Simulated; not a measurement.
Entries from a set of simulations; values are calculated unless marked as measured.

```
! title: SnSeS monolayer, Janus: from the cell to its phonons
! method: DFT PBEsol, scalar-relativistic, plane waves, PAW; PAW set soft_1
! program: unnamed code
! settings of one run: cutoff 420 eV, 12×12×1 k-mesh, 6×6×1 q-mesh, fixed occupations, PAW set soft 1
! cost: 5 runs, 19 min in all on 8 threads of Arm Neoverse V2, shared host (the runs of this entry)
! notes: Values taken over the cell’s volume include its vacuum. The program’s warnings: phonon interpolation lacks quadrupole term and vibrations at or below zero. In a sheet or slab the interpolated bending branch near Γ is rough, since the rotational sum rule isn’t imposed. The program warns that the interpolation holds no quadrupole term, so branches close to Γ can be off in this crystal. Spin-orbit coupling is left out, which can matter for the heavy elements here. The PAW files were made for PBE and serve the other functionals too. The starting cell was built on a prototype and not taken from a measurement. [rest of the remark cut]
! space group after relaxation (within 0.01 Å): P3m1
! area per atom: 4.00 Å²
! gap on the k-mesh: 0.909 eV
! highest optical mode at the zone centre (no LO-TO term): 325 cm⁻¹
! lowest optical zone-centre mode: 134 cm⁻¹
! largest Born charge (third of the trace): 3.35 e
! lowest mode on the q mesh (acoustic modes at Γ apart): 18.9 cm⁻¹
! highest frequency on the path or at a solved wavevector: 325 cm⁻¹
! imaginary modes on the 6×6×1 q mesh: none
CELL_PARAMETERS angstrom
3.72431 0.00000 0.00000
-1.86216 3.22535 0.00000
0.00000 0.00000 30.00000
ATOMIC_POSITIONS crystal
Sn 0.00000 0.00000 0.33393
S 0.33333 0.66667 0.38237
Se 0.66667 0.33333 0.28036
```

[Logs are printed without paths, hosts, clocks, repeated set-up lines and the standing remarks that a program may print on its own settings, such as how far it seeks lower states.]

[Hosts, paths, dates, database ids (printed as entryN), source tags and the programs' standing remarks are cut or masked in the printed files.]
